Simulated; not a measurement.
# Band gap of WSTe/WSTe (multilayer of trigonal-prismatic sheets) from density functionals to GW

Aim: the gap of WSTe/WSTe (multilayer of trigonal-prismatic sheets) at several levels of theory on one structure, with the time that each takes.

Method: density functionals, hybrids and G0W0, plane waves, PAW.

### Step 1. The starting structure

The cell holds 6 atoms: 2 W, 2 S and 2 Te. Its edges and angles: a = 3.325 Å, b = 3.325 Å, c = 43.000 Å, α = 90.0°, β = 90.0°, γ = 120.0°. Regions: layer 1 (WSTe), 3 atoms (1 W, 1 S and 1 Te); layer 2 (WSTe), 3 atoms (1 W, 1 S and 1 Te). Vacuum lies along c.

Structure file:

```cif
data_structure
_symmetry_space_group_name_H-M 'P 1'
_symmetry_Int_Tables_number 1
_cell_length_a 3.3251
_cell_length_b 3.3251
_cell_length_c 43.0000
_cell_angle_alpha 90.000
_cell_angle_beta 90.000
_cell_angle_gamma 120.000
_cell_volume 411.72
loop_
_atom_site_label
_atom_site_type_symbol
_atom_site_fract_x
_atom_site_fract_y
_atom_site_fract_z
_atom_site_occupancy
W1 W 0.33333 0.66667 0.42967 1
S2 S 0.66667 0.33333 0.46429 1
Te3 Te 0.66667 0.33333 0.38505 1
W4 W 0.66667 0.33333 0.58033 1
S5 S 0.33333 0.66667 0.61495 1
Te6 Te 0.33333 0.66667 0.53566 1
```

The structure was relaxed with PBE-D3(BJ). At the settings of the band run the largest force is still 0.16 eV/Å. The runs that relaxed it are not among those shown. Spin-orbit coupling is left out unless a step names it. The Coulomb interaction is cut off across the vacuum.

### Step 2. PBE on the 6×6×1 mesh

The cheap functional maps the bands first; the places of the edges decide which points the dearer methods must see.

This step: DFT, PBE, plane waves, PAW; PAW set soft_1.

input.yaml

```yaml
crystal:
  lattice:
    - [3.325074579, 0.0, 0.0]
    - [-1.6625372895, 2.8795990548, 0.0]
    - [0.0, 0.0, 43.0]
  atoms:
    - { symbol: W, position: [0.3333333333, 0.6666666667, 0.429670881] }
    - { symbol: S, position: [0.6666666667, 0.3333333333, 0.4642884591] }
    - { symbol: Te, position: [0.6666666667, 0.3333333333, 0.3850485606] }
    - { symbol: W, position: [0.6666666667, 0.3333333333, 0.5803298186] }
    - { symbol: S, position: [0.3333333333, 0.6666666667, 0.6149514394] }
    - { symbol: Te, position: [0.3333333333, 0.6666666667, 0.535655175] }
  periodic: [true, true, false]
kpoints:
  mp_grid: { grid: [6, 6, 1] }
  band_path:
    path:
      - [0, 0, 0]
      - [0.5, 0, 0]
      - [0.3333333333333, 0.3333333333333, 0]
      - [0, 0, 0]
    npoints: 10
hamiltonian:
  xc: pbe
  pseudopotentials: { kind: paw, paw: { folder: soft_1 } }
scf:
  occupations: { method: fermi_dirac, width: 0.02 }
  n_extra_bands: 6
output:
  eigenvalues: true
  forces: true
  stress: true
  write_density: true
  write_potential: true
  elf: true
  volumetric_format: npy
```

On the command line:

```bash
$ dft run input.yaml --threads 4 --pin off --max-ram 17510MiB --backend cpu --events-out ev --progress --plain --runs-dir out
```

Numbers of over 12 decimals in the logs are rounded to 6 here.

Output:

```text
scf.n_extra_bands = 6 over 36 filled bands (N_el = 72.0): the run solves 42 bands
Engine: dft, aarch64-unknown-linux-gnu
Pseudopotentials: kind: paw
Pseudopotential: W, paw, valence charge 14, recommended cutoff 420 eV (normal), soft_1/W.paw
Pseudopotential: S, paw, valence charge 6, recommended cutoff 420 eV (normal), soft_1/S.paw
Pseudopotential: Te, paw, valence charge 16, recommended cutoff 420 eV (normal), soft_1/Te.paw
Functional definition: PBE
  parameter kappa = 0.804
  parameter beta = 0.066725
  exchange = pbe_x(kappa = kappa, mu = beta*pi^2/3)
  correlation = pbe_c(beta = beta)
Crystal: 6 atoms, lattice volume = 411.720 Å³
Basis set: ecut = 420 eV, 8171 PW (Γ), exchange–correlation on 48×48×576 points (8 copies of the dense FFT grid, shifted against one another)
Bands: 42, of which v1, the nominal top of the filled ones, is band 36 counted from 1 (35 counted from 0)
Symmetry: 6 space group operations
Space group: P3m1 (ITA 156), of the structure as read, at distance tolerance 7.4e-5 Å
k-points: 7 of 36 (time reversal used)
Non-local potential: W, projectors of the file, l = 0: 3, l = 1: 2, l = 2: 2, l = 3: 1
Non-local potential: S, projectors of the file, l = 0: 2, l = 1: 2, l = 2: 1
Non-local potential: Te, projectors of the file, l = 0: 2, l = 1: 2, l = 2: 2, l = 3: 1
PAW form: soft (Blöchl's): semilocal exchange-correlation on the pseudo side does not see the compensation charge
PAW one-centre angular grid: W, 590 points (default); XC on 64 Gauss nodes
PAW one-centre angular grid: S, 110 points (default); XC on 64 Gauss nodes
PAW one-centre angular grid: Te, 590 points (default); XC on 64 Gauss nodes
Initial density: superposition of atomic densities (neutral atoms: chi_scale 0, normalization atom)
Initial wavefunctions: pseudopotential atomic-orbital guess
Functional: x = pbe(κ = 0.804, μ = 0.219515), c = pbe(β = 0.066725)
SCF iter   1: F=—  HF=-36539.207332 eV  |F-HF|=—  |Δ(HF+E_count)|=         —  Δρ=2.03e-2  dr2=7.35e0  ethr=3.10e-3  ⟨swp⟩=15.0  Hψ=1982  notcnv=0
preconditioner: auto → Resta (q_TF=auto, 2.040 Å⁻¹)  ε∞=3.0  [insulator: Δε(μ)=1.025 eV  Ē_g=7.759 eV  σ=0.020 eV  W_gap=1.00  n_scr=26 (ndim 8)  ℏωp=11.0 eV  f_vac=0.679  D(μ)=0.00/eV (n_scr^D=0)  ε∞_Penn≈3.0  vacuum switching on, ρ_ref=4.4e-3 e/Å³]
SCF iter   2: F=—  HF=-36542.391291 eV  |F-HF|=—  |Δ(HF+E_count)|=    3.18e0  Δρ=3.82e-2  dr2=4.58e2  ethr=3.10e-3  ⟨swp⟩=6.4  Hψ=786  notcnv=0  defer=11  recentre
preconditioner: auto → LDOS  [insulator: Δε(μ)=0.129 eV  Ē_g=7.326 eV  σ=0.020 eV  W_gap=0.92  n_scr=26 (ndim 8)  ℏωp=11.0 eV  f_vac=0.679  D(μ)=1.25/eV (n_scr^D=10)  ε∞_Penn≈3.2  β→1.0]
SCF iter   3: F=—  HF=-36538.926958 eV  |F-HF|=—  |Δ(HF+E_count)|=    3.46e0  Δρ=1.76e-2  dr2=5.64e0  ethr=3.10e-3  ⟨swp⟩=5.6  Hψ=680  notcnv=0  defer=7
SCF iter   4: F=—  HF=-36538.577929 eV  |F-HF|=—  |Δ(HF+E_count)|=   3.49e-1  Δρ=1.27e-2  dr2=2.77e0  ethr=3.10e-3  ⟨swp⟩=2.6  Hψ=454  notcnv=0  defer=11
SCF iter   5: F=—  HF=-36538.269989 eV  |F-HF|=—  |Δ(HF+E_count)|=   3.08e-1  Δρ=3.98e-3  dr2=7.93e-1  ethr=3.10e-3  ⟨swp⟩=3.4  Hψ=531  notcnv=0  defer=13
SCF iter   6: F=—  HF=-36538.257248 eV  |F-HF|=—  |Δ(HF+E_count)|=   1.27e-2  Δρ=2.71e-3  dr2=4.50e-1  ethr=1.10e-3  ⟨swp⟩=3.9  Hψ=532  notcnv=0  defer=12
SCF iter   7: F=—  HF=-36538.236067 eV  |F-HF|=—  |Δ(HF+E_count)|=   2.12e-2  Δρ=1.64e-3  dr2=1.38e-1  ethr=6.25e-4  ⟨swp⟩=3.6  Hψ=434  notcnv=0  defer=12
SCF iter   8: F=—  HF=-36538.226173 eV  |F-HF|=—  |Δ(HF+E_count)|=   9.89e-3  Δρ=8.58e-4  dr2=9.96e-2  ethr=1.92e-4  ⟨swp⟩=4.3  Hψ=472  notcnv=0  defer=10
SCF iter   9: F=—  HF=-36538.221641 eV  |F-HF|=—  |Δ(HF+E_count)|=   4.53e-3  Δρ=5.64e-4  dr2=5.20e-2  ethr=1.38e-4  ⟨swp⟩=3.1  Hψ=350  notcnv=0  defer=9
SCF iter  10: F=—  HF=-36538.221937 eV  |F-HF|=—  |Δ(HF+E_count)|=   2.95e-4  Δρ=1.35e-3  dr2=2.26e-2  ethr=7.23e-5  ⟨swp⟩=6.1  Hψ=658  notcnv=0  defer=9
SCF iter  11: F=—  HF=-36538.217055 eV  |F-HF|=—  |Δ(HF+E_count)|=   4.88e-3  Δρ=3.95e-4  dr2=5.18e-3  ethr=3.14e-5  ⟨swp⟩=4.1  Hψ=514  notcnv=0  defer=8
SCF iter  12: F=—  HF=-36538.216451 eV  |F-HF|=—  |Δ(HF+E_count)|=   6.04e-4  Δρ=1.38e-4  dr2=2.60e-4  ethr=7.19e-6  ⟨swp⟩=3.0  Hψ=526  notcnv=0  defer=8
SCF iter  13: F=—  HF=-36538.216487 eV  |F-HF|=—  |Δ(HF+E_count)|=   3.58e-5  Δρ=4.90e-5  dr2=7.81e-5  ethr=3.61e-7  ⟨swp⟩=3.6  Hψ=617  notcnv=0  defer=8
SCF iter  14: F=—  HF=-36538.216463 eV  |F-HF|=—  |Δ(HF+E_count)|=   2.37e-5  Δρ=2.00e-5  dr2=4.05e-6  ethr=1.08e-7  ⟨swp⟩=3.1  Hψ=502  notcnv=0  defer=8
SCF iter  15: F=—  HF=-36538.216464 eV  |F-HF|=—  |Δ(HF+E_count)|=   3.80e-7  Δρ=8.74e-6  dr2=1.09e-6  ethr=5.62e-9  ⟨swp⟩=3.6  Hψ=639  notcnv=0  defer=8
SCF iter  16: F=—  HF=-36538.216464 eV  |F-HF|=—  |Δ(HF+E_count)|=   1.13e-7  Δρ=2.59e-6  dr2=1.24e-7  ethr=1.51e-9  ⟨swp⟩=3.1  Hψ=504  notcnv=0  defer=8
SCF iter  17: F=-36538.216464 eV  HF=-36538.216464 eV  |F-HF|=1.96e-10  |Δ(HF+E_count)|=   6.63e-9  Δρ=1.39e-6  dr2=9.92e-9  ethr=1.39e-10  ⟨swp⟩=31.6  Hψ=3497  notcnv=0
SCF 1 converged in 17 iterations: F = -36538.216464 eV  dr2 = 9.92e-9
[...]
NSCF: frozen V_eff on 31 k-points
WARN: The output density's exchange-correlation potential varies sharply where the density is thin. Do not read a vacuum level from v_tot or v_xc, or from such a field of the output density. On a cell that repeats whose density bears no net charge and no dipole along the vacuum's axis use v_es (v_loc + v_h of the components); under efield.dipole_correction with no amplitude use v_es + v_field, which holds any externa [...]
SCF converged after 17 iterations
Free energy (F): -36538.216464 eV
Harris-Foulkes:  -36538.216464 eV  (|F-HF|=1.96e-10)
Internal energy: -36538.216086 eV  (E = F + TS)
E sigma→0 (E₀):  -36538.216275 eV
Entropy (-TS):   -0.000378 eV (-0.063 meV/atom)
Fermi energy:    -4.347977 eV
--- Per-component energies (eV) ---
  E_band       = -2037.892965
  E_kinetic    = 1403.215759
  E_local      = -333678.381967  (includes V_loc(G=0)·N_el)
  E_nonlocal   = 152.166978
  E_hartree    = 166028.361305
  E_xc         = -958.815483
  E_vxc        = -833.199691  (∫ρ·V_xc dr)
  E_paw        = -27716.790431  (= ΣΔE_a)
  E_vpaw       = -1138.415001  (= ΣTr[D̂ρ^β])
  E_aug_tail   = 0.000470  (compensation charges beyond the density's cutoff)
  E_ewald      = 158232.027283
  E_smearing   = -0.000378  (= −TS)
  E_closure    = -0.000000  (closes the sum)
  Σ components = -36538.216464   (vs F -36538.216464, Δ=0.00e0)
--- Forces (eV/Å), atoms counted from 1 ---
  atom   1  W      0.00000000    -0.00000000    -0.07232913
  atom   2  S      0.00000000     0.00000000    -0.00357857
  atom   3  Te    -0.00000000     0.00000000    -0.15577029
  atom   4  W     -0.00000000     0.00000000     0.09058356
  atom   5  S     -0.00000000     0.00000000     0.11034357
  atom   6  Te     0.00000000    -0.00000000     0.03078865
  max |Σ_I F_I| component: 3.78e-5 eV/Å
--- 2D stress c σ (N/m, compression-positive) ---
        4.385747       0.000000       0.000000
       -0.000000       4.385747       0.000000
        0.000000       0.000000       0.000000
  P = ½ c Tr σ = 4.3857 N/m
--- Band table (eV; the first three rows and the last of 7) ---
  k-point 0: bands = [... 32 lower, -5.2866, -5.2866, -5.1872, -4.4164, -2.9026 (-2.9026°), -2.9026 (-2.9026°), -2.0026 (-2.0041°), -1.7903, ... 2 higher]
  k-point 1: bands = [... 32 lower, -6.1032, -5.6474, -5.5430, -4.7348, -3.4893, -2.9117, -2.8078, -2.2194 (-2.2194°), ... 2 higher]
  k-point 2: bands = [... 32 lower, -6.4883, -6.4346, -5.5183, -5.3213, -3.9875, -3.3868, -2.8214, -2.2208, ... 2 higher]
  k-point 6: bands = [... 32 lower, -7.6660, -6.6612, -5.8800, -4.7452, -4.1888, -3.2458, -3.0245, -2.2650, ... 2 higher]
  ° read free of the cell's end (the report's vacuum.weakly_bound_levels)
```

Elapsed: 11 s, on 4 threads of Arm Neoverse V2, shared host; peak memory 0.9 GiB.

This step gave:

| Item | Value |
| --- | --- |
| filled bands | 36 |
| gap | 0.1312 eV |
| valence top at | Γ |
| conduction bottom at | k = (0.200, 0.200, 0.000) |
| least direct gap | 0.5564 eV |
| cell height | 43 Å |
| thickness between outer atoms | 9.886 Å |
| ionisation potential (top face) | 5.703 eV |
| electron affinity (top face) | 5.571 eV |

The gap is indirect, with the least direct gap 0.43 eV higher.

### Step 3. PBE+SOC on the 6×6×1 mesh

Spin-orbit coupling can split or shift the edges; a non-collinear run measures by how much.

This step: DFT, PBE with spin-orbit coupling, plane waves, PAW; PAW set soft_1.

input.yaml, as its differences from that of step 2:

```diff
@@ -17,13 +17,16 @@
     path:
-      - [0, 0, 0]
-      - [0.5, 0, 0]
-      - [0.3333333333333, 0.3333333333333, 0]
-      - [0, 0, 0]
-    npoints: 10
+      - [0.0, 0.0, 0.0]
+      - [0.5, 0.0, 0.0]
+      - [0.3333333333, 0.3333333333, 0.0]
+      - [0.2, 0.2, 0.0]
+    npoints: 1
 hamiltonian:
   xc: pbe
-  pseudopotentials: { kind: paw, paw: { folder: soft_1 } }
+  pseudopotentials: { kind: paw_fr, paw: { folder: soft_1 } }
 scf:
   occupations: { method: fermi_dirac, width: 0.02 }
-  n_extra_bands: 6
+  n_extra_bands: 12
+magnetization:
+  noncollinear: true
+  spin_orbit: true
 output:
@@ -32,5 +35 @@
   stress: true
-  write_density: true
-  write_potential: true
-  elf: true
-  volumetric_format: npy
```

Output:

```text
[...]
non-collinear run that drives no moment, with spin-orbit: no starting moment large enough to seed its density (crystal.atoms[].spin), no starting occupations that ask for one, no magnetisation constraint and no magnetic field, so the semilocal B_xc is pinned to zero
Crystal: 6 atoms, lattice volume = 411.720 Å³
Basis set: ecut = 420 eV, 8171 PW (Γ), exchange–correlation on 48×48×576 points (8 copies of the dense FFT grid, shifted against one another)
Bands: 84, of which v1, the nominal top of the filled ones, is band 72 counted from 1 (71 counted from 0)
Symmetry: 6 space group operations + 6 with time reversal
[...]
k-points: 7 of 36 (time reversal used)
Projection manifold: j_resolved (fully-relativistic pseudo-atomic orbitals)
[...]
atom   4  W     -0.00000000     0.00000000     0.11920884
  atom   5  S     -0.00000000     0.00000000     0.11209393
  atom   6  Te     0.00000000    -0.00000000    -0.00312856
  max |Σ_I F_I| component: 1.36e-5 eV/Å
--- 2D stress c σ (N/m, compression-positive) ---
        4.413988       0.000000       0.000000
        0.000000       4.413988       0.000000
        0.000000       0.000000       0.000000
  P = ½ c Tr σ = 4.4140 N/m
--- Band table (eV; the first three rows and the last of 7) ---
  k-point 0: bands = [... 68 lower, -5.1455, -5.1455, -4.3793, -4.3793, -2.8892 (-2.8892°), -2.8892 (-2.8892°), -2.8475 (-2.8475°), -2.8475 (-2.8475°), ... 8 higher]
  k-point 1: bands = [... 68 lower, -5.5231, -5.4217, -4.7763, -4.6958, -3.5311, -3.4209, -2.9720, -2.9312, ... 8 higher]
  k-point 2: bands = [... 68 lower, -5.6119, -5.5484, -5.2996, -5.2429, -4.0877, -3.7955, -3.3680, -3.3438, ... 8 higher]
  k-point 6: bands = [... 68 lower, -6.0367, -5.6319, -4.9478, -4.5608, -4.1987, -4.1603, -3.2107, -3.1925, ... 8 higher]
  ° read free of the cell's end (the report's vacuum.weakly_bound_levels)
[key lines of the parts left out:]
SCF converged after 14 iterations
Magnetization: |M| = 0.0000 μB,  M = (+0.0000, +0.0000, +0.0000) μB
Free energy (F): -36592.883036 eV
Fermi energy:    -4.333646 eV
```

It took 44 s on 4 threads; peak memory 2.6 GiB.

This step gave:

```yaml
gap: 0.05372 eV
valence_top_at: Γ
conduction_bottom_at: k = (0.200, 0.200, 0.000)
least_direct_gap: 0.3622 eV
cell_height: 43 Å
thickness_between_outer_atoms: 9.886 Å
ionisation_potential_top_face: 5.636 eV
electron_affinity_top_face: 5.583 eV
```

The gap stands −0.08 eV against PBE.

### Step 4. HSE06 on the 6×6×1 mesh

The screened hybrid is the usual rung above semilocal functionals: a quarter of exact exchange, cut off beyond a few ångström.

This step: DFT, HSE06, plane waves, PAW; PAW set soft_1.

input.yaml, as its differences from that of step 3:

```diff
@@ -23,13 +23,8 @@
 hamiltonian:
-  xc: pbe
-  pseudopotentials: { kind: paw_fr, paw: { folder: soft_1 } }
+  xc: hse06
+  pseudopotentials: { kind: paw, paw: { folder: soft_1 } }
 scf:
-  occupations: { method: fermi_dirac, width: 0.02 }
-  n_extra_bands: 12
-magnetization:
-  noncollinear: true
-  spin_orbit: true
+  occupations: { method: fixed }
+  n_extra_bands: 6
 output:
   eigenvalues: true
-  forces: true
-  stress: true
```

Output:

```text
[...]
davidson cushion auto → on  (no smearing: the cushion is to keep the highest requested band from converging to the state above it; pin scf.eigensolver.cushion to override)
Crystal: 6 atoms, lattice volume = 411.720 Å³
Basis set: ecut = 420 eV, 8171 PW (Γ)
Bands: 42, of which v1, the nominal top of the filled ones, is band 36 counted from 1 (35 counted from 0)
Symmetry: 6 space group operations
[...]
k-points: 7 of 36 (time reversal used)
[...]
k-point 0: bands = [... 32 lower, -5.6697, -5.6697, -5.6335, -4.6892, -2.7125, -2.7125, -1.9891, -1.5952, ... 2 higher]
  k-point 1: bands = [... 32 lower, -6.6078, -6.1354, -5.9617, -5.0797, -3.4095, -2.7715, -2.5942, -1.9364, ... 2 higher]
  k-point 2: bands = [... 32 lower, -7.1196, -7.0239, -5.9623, -5.7439, -3.9352, -3.2895, -2.5757, -1.9194, ... 2 higher]
  k-point 6: bands = [... 32 lower, -8.4257, -7.2809, -6.3531, -5.0100, -4.1829, -3.1284, -2.8070, -2.0219, ... 2 higher]
  the weakly bound empty levels are not read free of the cell's end (exact_exchange)
[key lines of the parts left out:]
Free energy (F): -36549.922854 eV
Fermi energy:    -4.689164 eV
```

Run time: 2.6 min. Hardware: 4 threads; peak memory 7 GiB.

Numbers from this step:

- gap: 0.4014 eV
- valence top at: Γ
- conduction bottom at: k = (0.200, 0.200, 0.000)
- least direct gap: 0.8271 eV
- ionisation potential (top face): 6.130 eV
- electron affinity (top face): 5.729 eV

The gap stands +0.27 eV against PBE.

(Part 1 of 2 ends here.)

[Paths, hosts, dates, memory and timing lines, banners, echoed tables and standing remarks are left out of the program output.]

[Logs are printed without paths, hosts, clocks, repeated set-up lines and the standing remarks that a program may print on its own settings, such as how far it seeks lower states.]

[Runs of the session that timed out or met a known fault of the program may be left out.]

[Cells called generated may have been cut or substituted from an entry of the Crystallography Open Database or the Materials Project.]

[Hosts, paths, dates, database ids (printed as entryN), source tags and the programs' standing remarks are cut or masked in the printed files.]
